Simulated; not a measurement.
Records of electronic-structure calculations.

```json
{"subject": "Wurtzite SiC, size series (36 atoms): cheaper and dearer calculations compared", "lattice_ang": [[9.228, 0.0, 0.0], [-4.614, 7.9917, 0.0], [0.0, 0.0, 5.048]], "atoms": [["Si", 0.012, 0.0042, 0.0041], ["C", 0.105, 0.2282, 0.1298], ["Si", 0.1092, 0.2277, 0.508], ["C", 0.0067, 0.0091, 0.6151], ["Si", 0.0013, 0.3391, 0.9847], ["C", 0.122, 0.5625, 0.1205], ["Si", 0.1283, 0.5812, 0.5031], ["C", 0.0022, 0.3381, 0.6285], ["Si", 0.0179, 0.6712, 0.0206], ["C", 0.1237, 0.877, 0.1292], ["Si", 0.1103, 0.8806, 0.5068], ["C", 0.0012, 0.664, 0.6363], ["Si", 0.3366, 0.0154, 0.0126], ["C", 0.4342, 0.2238, 0.116], ["Si", 0.4291, 0.216, 0.5197], ["C", 0.3409, 0.0142, 0.6426], ["Si", 0.3273, 0.3486, 0.0001], ["C", 0.4096, 0.5346, 0.1246], ["Si", 0.4387, 0.5542, 0.5352], ["C", 0.328, 0.3354, 0.6143], ["Si", 0.3476, 0.6844, 0.9876], ["C", 0.4363, 0.8627, 0.1467], ["Si", 0.432, 0.8875, 0.4751], ["C", 0.3225, 0.672, 0.6391], ["Si", 0.6681, 0.0043, 0.9784], ["C", 0.7956, 0.2128, 0.122], ["Si", 0.7557, 0.2102, 0.5184], ["C", 0.6702, 0.0155, 0.6442], ["Si", 0.6438, 0.3228, 0.0023], ["C", 0.788, 0.5702, 0.1502], ["Si", 0.794, 0.578, 0.5298], ["C", 0.6823, 0.3394, 0.633], ["Si", 0.6604, 0.6855, 0.9981], ["C", 0.7711, 0.8882, 0.1436], ["Si", 0.7619, 0.886, 0.5367], ["C", 0.6655, 0.6708, 0.6155]], "method": "Kohn-Sham DFT, PBE, PAW (set soft_2), plane waves (and 2 further levels or steps)", "program": "unnamed code", "settings_of_one_run": "cutoff 420 eV, 1×1×2 k-mesh, fixed occupations, threads 4, repeats 1×1×1", "cost": "8 runs, 24 s in all on 4 threads of AMD EPYC 9R45, shared host (the runs of this entry)", "notes": "Between filled and empty levels lie 1.17 eV (on the run’s k-points); a semilocal functional tends to put such gaps too low. The geometry was built by rule, was displaced at random and isn’t relaxed at this level: its force components are 2.8 eV/Å r.m.s.", "results": {"free_energy_per_atom": "-443.1372 eV/atom", "density": "3.219 g/cm³", "pressure": "11.79 GPa", "r_m_s_force_component": "2.751 eV/Å", "spacing_of_highest_filled_and_lowest_empty_level": "1.174 eV", "wall_time_of_the_8_dft_runs": "24 s"}}
```

[Logs are printed without paths, hosts, clocks, repeated set-up lines and the standing remarks that a program may print on its own settings, such as how far it seeks lower states.]

[Hosts, paths, dates, database ids (printed as entryN), source tags and the programs' standing remarks are cut or masked in the printed files.]
